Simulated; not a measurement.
# vacancy in Cu(100), 2x2: scattering by a point defect, part 2 of 3

How strong a scatterer is vacancy in Cu(100), 2x2, and does relaxation matter?

unnamed code; plane-wave DFT, PBE, PAW files; ballistic transport by layer matching (Landauer), zero bias; PAW set soft_1 (the session's first sound run).

So far, resistivity per at.% scaled from this dense plane, with the factor 3/4 for isotropic scattering (µΩ cm): step 3 (resistance at ideal sites) 1.98.

**4. Relaxing the neighbours**

The neighbours of the defect are let go while the lead's layers stay on their sites, since a lead must repeat to 0.01 Å.

This step: plane-wave DFT, PBE, PAW files; relaxation with the lead's layers held; PAW set soft_1.

Contents of input.yaml:

```yaml
crystal:
  lattice:
    - [5.1123254594, 0.0, 0.0]
    - [0.0, 5.1123254594, 0.0]
    - [0.0, 0.0, 25.30472]
  atoms:
    - { symbol: Cu, position: [0.0, 0.0, 0.0357142857] }
    - { symbol: Cu, position: [0.0, 0.5, 0.0357142857] }
    - { symbol: Cu, position: [0.5, 0.0, 0.0357142857] }
    - { symbol: Cu, position: [0.5, 0.5, 0.0357142857] }
    - { symbol: Cu, position: [0.25, 0.25, 0.1071428571] }
    - { symbol: Cu, position: [0.25, 0.75, 0.1071428571] }
    - { symbol: Cu, position: [0.75, 0.25, 0.1071428571] }
    - { symbol: Cu, position: [0.75, 0.75, 0.1071428571] }
    - { symbol: Cu, position: [0.0, 0.0, 0.1785714286] }
    - { symbol: Cu, position: [0.0, 0.5, 0.1785714286] }
    - { symbol: Cu, position: [0.5, 0.0, 0.1785714286] }
    - { symbol: Cu, position: [0.5, 0.5, 0.1785714286] }
    - { symbol: Cu, position: [0.25, 0.25, 0.25] }
    - { symbol: Cu, position: [0.25, 0.75, 0.25] }
    - { symbol: Cu, position: [0.75, 0.25, 0.25] }
    - { symbol: Cu, position: [0.75, 0.75, 0.25] }
    - { symbol: Cu, position: [0.0, 0.0, 0.3214285714] }
    - { symbol: Cu, position: [0.0, 0.5, 0.3214285714] }
    - { symbol: Cu, position: [0.5, 0.0, 0.3214285714] }
    - { symbol: Cu, position: [0.5, 0.5, 0.3214285714] }
    - { symbol: Cu, position: [0.25, 0.25, 0.3928571429] }
    - { symbol: Cu, position: [0.25, 0.75, 0.3928571429] }
    - { symbol: Cu, position: [0.75, 0.25, 0.3928571429] }
    - { symbol: Cu, position: [0.75, 0.75, 0.3928571429] }
    - { symbol: Cu, position: [0.0, 0.0, 0.4642857143] }
    - { symbol: Cu, position: [0.0, 0.5, 0.4642857143] }
    - { symbol: Cu, position: [0.5, 0.0, 0.4642857143] }
    - { symbol: Cu, position: [0.5, 0.5, 0.4642857143] }
    - { symbol: Cu, position: [0.25, 0.75, 0.5357142857] }
    - { symbol: Cu, position: [0.75, 0.25, 0.5357142857] }
    - { symbol: Cu, position: [0.75, 0.75, 0.5357142857] }
    - { symbol: Cu, position: [0.0, 0.0, 0.6071428571] }
    - { symbol: Cu, position: [0.0, 0.5, 0.6071428571] }
    - { symbol: Cu, position: [0.5, 0.0, 0.6071428571] }
    - { symbol: Cu, position: [0.5, 0.5, 0.6071428571] }
    - { symbol: Cu, position: [0.25, 0.25, 0.6785714286] }
    - { symbol: Cu, position: [0.25, 0.75, 0.6785714286] }
    - { symbol: Cu, position: [0.75, 0.25, 0.6785714286] }
    - { symbol: Cu, position: [0.75, 0.75, 0.6785714286] }
    - { symbol: Cu, position: [0.0, 0.0, 0.75] }
    - { symbol: Cu, position: [0.0, 0.5, 0.75] }
    - { symbol: Cu, position: [0.5, 0.0, 0.75] }
    - { symbol: Cu, position: [0.5, 0.5, 0.75] }
    - { symbol: Cu, position: [0.25, 0.25, 0.8214285714] }
    - { symbol: Cu, position: [0.25, 0.75, 0.8214285714] }
    - { symbol: Cu, position: [0.75, 0.25, 0.8214285714] }
    - { symbol: Cu, position: [0.75, 0.75, 0.8214285714] }
    - { symbol: Cu, position: [0.0, 0.0, 0.8928571429] }
    - { symbol: Cu, position: [0.0, 0.5, 0.8928571429] }
    - { symbol: Cu, position: [0.5, 0.0, 0.8928571429] }
    - { symbol: Cu, position: [0.5, 0.5, 0.8928571429] }
    - { symbol: Cu, position: [0.25, 0.25, 0.9642857143] }
    - { symbol: Cu, position: [0.25, 0.75, 0.9642857143] }
    - { symbol: Cu, position: [0.75, 0.25, 0.9642857143] }
    - { symbol: Cu, position: [0.75, 0.75, 0.9642857143] }
kpoints:
  mp_grid: { grid: [4, 4, 1] }
hamiltonian:
  xc: pbe
  pseudopotentials: { kind: paw, paw: { folder: soft_1 } }
scf:
  occupations: { method: fermi_dirac, width: 0.1 }
relax:
  f_tol: 0.03
  max_steps: 40
  constraints:
    - { sites: [0, 1, 2, 3, 4, 5, 6, 7, 8, 9, 10, 11, 12, 13, 14, 15, 39, 40, 41, 42, 43, 44, 45, 46, 47, 48, 49, 50, 51, 52, 53, 54] }
```

Command:

```
$ dft run input.yaml --threads 4 --pin off --max-ram 15360MiB --backend cpu --events-out ev --progress --plain --runs-dir out
```

Numbers of over 12 decimals in the logs are rounded to 6 here.

What it wrote:

```text
Warning: crystal.symmetry: narrowed to the stabiliser of the relax constraints — unitary ops 16 → 8; lowered at sites 16, 17, 18, 19, 39, 40, 41, 42 (the operations that carried what is held of a site onto what its image site leaves free; the constrained walk keeps no symmetry that its constraints do not admit)
[...]
Crystal: 55 atoms, lattice volume = 661.361 Å³
Basis set: ecut = 420 eV, 12885 PW (Γ), exchange–correlation on 72×72×360 points (8 copies of the dense FFT grid, shifted against one another)
Bands: 627, of which v1, the nominal top of the filled ones, is band 523 counted from 1 (522 counted from 0)
Symmetry: 8 space group operations
k-points: 6 of 16
[...]
SCF iter   1: F=—  HF=-364433.934110 eV  |F-HF|=—  |Δ(HF+E_count)|=         —  Δρ=2.66e-1  dr2=2.80e2  ethr=3.10e-3  ⟨swp⟩=4.8  Hψ=11010  notcnv=0  defer=29
[...]
SCF iter  10: F=-364383.888411 eV  HF=-364383.888424 eV  |F-HF|=1.32e-5  |Δ(HF+E_count)|=   1.22e-5  Δρ=2.97e-5  dr2=1.62e-5  ethr=2.15e-9  ⟨swp⟩=2.0  Hψ=11885  notcnv=0
SCF 1 converged in 10 iterations: F = -364383.888411 eV  dr2 = 1.62e-5
[...]
relax step   1: F+E_penalty+E_count = -364383.88841104 eV  Δ(F+E_penalty+E_count) = +0.000e0 eV  max|allowed force component| = 1.437e-1 eV/Å  Δτ_max = 0.0000 Å  (10 SCF iters, dr2 threshold 2.25e-5 eV, accepted)
[...]
iter 1 solved again at ethr=9.28e-7 eV; its pass at ethr=3.10e-3 eV (dr2=9.69e-3 eV) is discarded
[...]
SCF iter   7: F=-364383.909362 eV  HF=-364383.909362 eV  |F-HF|=6.46e-7  |Δ(HF+E_count)|=   8.17e-8  Δρ=8.75e-6  dr2=7.88e-7  ethr=1.23e-10  ⟨swp⟩=3.0  Hψ=10085  notcnv=0
SCF 2 converged in 7 iterations: F = -364383.909362 eV  dr2 = 7.88e-7
relax step   2: F+E_penalty+E_count = -364383.90936172 eV  Δ(F+E_penalty+E_count) = -2.095e-2 eV  max|allowed force component| = 9.359e-2 eV/Å  Δτ_max = 0.0184 Å  (7 SCF iters, dr2 threshold 1.29e-6 eV, accepted)
SCF iter   1: F=—  HF=-364383.937452 eV  |F-HF|=—  |Δ(HF+E_count)|=         —  Δρ=3.12e-3  dr2=3.21e-2  ethr=3.20e-5  ⟨swp⟩=5.0  Hψ=8320  notcnv=0  defer=454
[...]
SCF iter  11: F=-364383.924998 eV  HF=-364383.924998 eV  |F-HF|=3.59e-8  |Δ(HF+E_count)|=   6.81e-9  Δρ=1.48e-6  dr2=4.39e-8  ethr=9.57e-12  ⟨swp⟩=3.0  Hψ=9979  notcnv=0
SCF 3 converged in 11 iterations: F = -364383.924998 eV  dr2 = 4.39e-8
[...]
relax step   3: F+E_penalty+E_count = -364383.92499758 eV  Δ(F+E_penalty+E_count) = -1.564e-2 eV  max|allowed force component| = 4.151e-3 eV/Å  Δτ_max = 0.0337 Å  (11 SCF iters, accepted)
SCF converged after 11 iterations
Free energy (F): -364383.924998 eV
[...]
Internal energy: -364383.262219 eV  (E = F + TS)
E sigma→0 (E₀):  -364383.593608 eV
Entropy (-TS):   -0.662779 eV (-12.051 meV/atom)
Fermi energy:    16.017517 eV
[...]
--- Forces (eV/Å), atoms counted from 1 ---
  atom   1  Cu     0.01270864     0.01270864     0.00013902
  atom   2  Cu     0.01270864    -0.01270864     0.00013902
  atom   3  Cu    -0.01270864     0.01270864     0.00013902
  atom   4  Cu    -0.01270864    -0.01270864     0.00013902
  atom   5  Cu     0.00000000     0.00000000    -0.00958477
  atom   6  Cu     0.00000000     0.00000000     0.00036924
  atom   7  Cu    -0.00000000     0.00000000     0.00036924
  atom   8  Cu    -0.00000000     0.00000000    -0.00334434
  atom   9  Cu     0.00234382     0.00234382     0.00416487
  atom  10  Cu     0.00234382    -0.00234382     0.00416487
  atom  11  Cu    -0.00234382     0.00234382     0.00416487
  atom  12  Cu    -0.00234382    -0.00234382     0.00416487
  atom  13  Cu     0.00000000     0.00000000     0.06181734
  atom  14  Cu     0.00000000     0.00000000     0.07645470
  atom  15  Cu     0.00000000     0.00000000     0.07645470
  atom  16  Cu     0.00000000     0.00000000     0.04730337
  atom  17  Cu    -0.00081925    -0.00081925    -0.00017063
  atom  18  Cu    -0.00081925     0.00081925    -0.00017063
  atom  19  Cu     0.00081925    -0.00081925    -0.00017063
  atom  20  Cu     0.00081925     0.00081925    -0.00017063
  atom  21  Cu     0.00000000     0.00000000    -0.00351304
  atom  22  Cu     0.00000000     0.00000000     0.00264372
  atom  23  Cu    -0.00000000     0.00000000     0.00264372
  atom  24  Cu    -0.00000000     0.00000000    -0.00210546
  atom  25  Cu     0.00080913     0.00080913     0.00060267
  atom  26  Cu     0.00080913    -0.00080913     0.00060267
  atom  27  Cu    -0.00080913     0.00080913     0.00060267
  atom  28  Cu    -0.00080913    -0.00080913     0.00060267
  atom  29  Cu     0.00000000     0.00000000    -0.00002897
  atom  30  Cu     0.00000000     0.00000000    -0.00002897
  atom  31  Cu     0.00000000     0.00000000    -0.00007118
  atom  32  Cu     0.00087792     0.00087792    -0.00051669
  atom  33  Cu     0.00087792    -0.00087792    -0.00051669
  atom  34  Cu    -0.00087792     0.00087792    -0.00051669
  atom  35  Cu    -0.00087792    -0.00087792    -0.00051669
  atom  36  Cu    -0.00000000     0.00000000     0.00415135
  atom  37  Cu     0.00000000     0.00000000    -0.00254125
  atom  38  Cu     0.00000000     0.00000000    -0.00254125
  atom  39  Cu     0.00000000     0.00000000     0.00172376
  atom  40  Cu     0.00088381     0.00088381    -0.06709680
[...]
atom  44  Cu    -0.00000000     0.00000000     0.00166753
  atom  45  Cu     0.00000000     0.00000000    -0.01229554
  atom  46  Cu    -0.00000000     0.00000000    -0.01229554
  atom  47  Cu     0.00000000     0.00000000     0.01776933
  atom  48  Cu     0.00231198     0.00231198    -0.00127591
  atom  49  Cu     0.00231198    -0.00231198    -0.00127591
  atom  50  Cu    -0.00231198     0.00231198    -0.00127591
  atom  51  Cu    -0.00231198    -0.00231198    -0.00127591
  atom  52  Cu     0.00000000     0.00000000     0.00943266
  atom  53  Cu     0.00000000     0.00000000    -0.00055711
  atom  54  Cu     0.00000000     0.00000000    -0.00055711
  atom  55  Cu    -0.00000000     0.00000000     0.00326880
  max |Σ_I F_I| component: 8.93e-6 eV/Å
--- Relaxed structure (3 steps of the walk, 3 accepted, 0 SCFs on fresh bases) ---
  F+E_penalty+E_count = -364383.92499758 eV   max|allowed force component| = 4.151e-3 eV/Å
  atoms:
    - { symbol: Cu, position: [0.0, 0.0, 0.035714] }
    - { symbol: Cu, position: [0.0, 0.500000, 0.035714] }
    - { symbol: Cu, position: [0.500000, 0.0, 0.035714] }
    - { symbol: Cu, position: [0.500000, 0.500000, 0.035714] }
    - { symbol: Cu, position: [0.250000, 0.250000, 0.107143] }
    - { symbol: Cu, position: [0.250000, 0.750000, 0.107143] }
    - { symbol: Cu, position: [0.750000, 0.250000, 0.107143] }
    - { symbol: Cu, position: [0.750000, 0.750000, 0.107143] }
    - { symbol: Cu, position: [0.0, 0.0, 0.178571] }
    - { symbol: Cu, position: [0.0, 0.500000, 0.178571] }
    - { symbol: Cu, position: [0.500000, 0.0, 0.178571] }
    - { symbol: Cu, position: [0.500000, 0.500000, 0.178571] }
    - { symbol: Cu, position: [0.250000, 0.250000, 0.250000] }
    - { symbol: Cu, position: [0.250000, 0.750000, 0.250000] }
    - { symbol: Cu, position: [0.750000, 0.250000, 0.250000] }
    - { symbol: Cu, position: [0.750000, 0.750000, 0.250000] }
    - { symbol: Cu, position: [3.10046418047213e-5, 3.10046418047213e-5, 0.322142] }
    - { symbol: Cu, position: [3.10046418047213e-5, 0.499969, 0.322142] }
    - { symbol: Cu, position: [0.499969, 3.10046418047213e-5, 0.322142] }
    - { symbol: Cu, position: [0.499969, 0.499969, 0.322142] }
    - { symbol: Cu, position: [0.250000, 0.250000, 0.394394] }
    - { symbol: Cu, position: [0.250000, 0.750000, 0.394428] }
    - { symbol: Cu, position: [0.750000, 0.250000, 0.394428] }
    - { symbol: Cu, position: [0.750000, 0.750000, 0.393815] }
    - { symbol: Cu, position: [0.00231707, 0.00231707, 0.466236] }
    - { symbol: Cu, position: [0.00231707, 0.497683, 0.466236] }
    - { symbol: Cu, position: [0.497683, 0.00231707, 0.466236] }
    - { symbol: Cu, position: [0.497683, 0.497683, 0.466236] }
    - { symbol: Cu, position: [0.250000, 0.750000, 0.536054] }
    - { symbol: Cu, position: [0.750000, 0.250000, 0.536054] }
    - { symbol: Cu, position: [0.750000, 0.750000, 0.536053] }
    - { symbol: Cu, position: [0.00231414, 0.00231414, 0.605873] }
    - { symbol: Cu, position: [0.00231414, 0.497686, 0.605873] }
    - { symbol: Cu, position: [0.497686, 0.00231414, 0.605873] }
    - { symbol: Cu, position: [0.497686, 0.497686, 0.605873] }
    - { symbol: Cu, position: [0.250000, 0.250000, 0.677716] }
    - { symbol: Cu, position: [0.250000, 0.750000, 0.677680] }
    - { symbol: Cu, position: [0.750000, 0.250000, 0.677680] }
    - { symbol: Cu, position: [0.750000, 0.750000, 0.678291] }
    - { symbol: Cu, position: [0.0, 0.0, 0.750000] }
[...]
- { symbol: Cu, position: [0.250000, 0.250000, 0.821429] }
    - { symbol: Cu, position: [0.250000, 0.750000, 0.821429] }
    - { symbol: Cu, position: [0.750000, 0.250000, 0.821429] }
    - { symbol: Cu, position: [0.750000, 0.750000, 0.821429] }
    - { symbol: Cu, position: [0.0, 0.0, 0.892857] }
    - { symbol: Cu, position: [0.0, 0.500000, 0.892857] }
    - { symbol: Cu, position: [0.500000, 0.0, 0.892857] }
    - { symbol: Cu, position: [0.500000, 0.500000, 0.892857] }
    - { symbol: Cu, position: [0.250000, 0.250000, 0.964286] }
    - { symbol: Cu, position: [0.250000, 0.750000, 0.964286] }
    - { symbol: Cu, position: [0.750000, 0.250000, 0.964286] }
    - { symbol: Cu, position: [0.750000, 0.750000, 0.964286] }
```

It took 7.3 min on 4 threads of Arm Neoverse V1, shared host; peak memory 6.6 GiB; 29 min of CPU time.

Step by step:

| step | energy less that of the first step (eV) | largest force component (eV/Å) |
| --- | --- | --- |
| 1 | 0.0000 | 0.1437 |
| 2 | -0.0210 | 0.0936 |
| 3 | -0.0366 | 0.0042 |

The atoms that moved most (Å):

| atom | dx | dy | dz | length |
| --- | --- | --- | --- | --- |
| Cu28 | -0.012 | -0.012 | 0.049 | 0.052 |
| Cu26 | 0.012 | -0.012 | 0.049 | 0.052 |
| Cu27 | -0.012 | 0.012 | 0.049 | 0.052 |
| Cu25 | 0.012 | 0.012 | 0.049 | 0.052 |
| Cu22 | 0.000 | 0.000 | 0.040 | 0.040 |
| Cu23 | 0.000 | 0.000 | 0.040 | 0.040 |
| Cu21 | 0.000 | 0.000 | 0.039 | 0.039 |
| Cu35 | -0.012 | -0.012 | -0.032 | 0.036 |

This step gave:

```
free energy             : -364383.9250 eV
energy at zero smearing : -364383.5936 eV
```

The largest force component on a free atom ends at 0.0042 eV/Å, under the tolerance of 0.03, after 3 steps.

[end of part 2 of 3]

[Logs are printed without paths, hosts, clocks, repeated set-up lines and the standing remarks that a program may print on its own settings, such as how far it seeks lower states.]

[Hosts, paths, dates, database ids (printed as entryN), source tags and the programs' standing remarks are cut or masked in the printed files.]
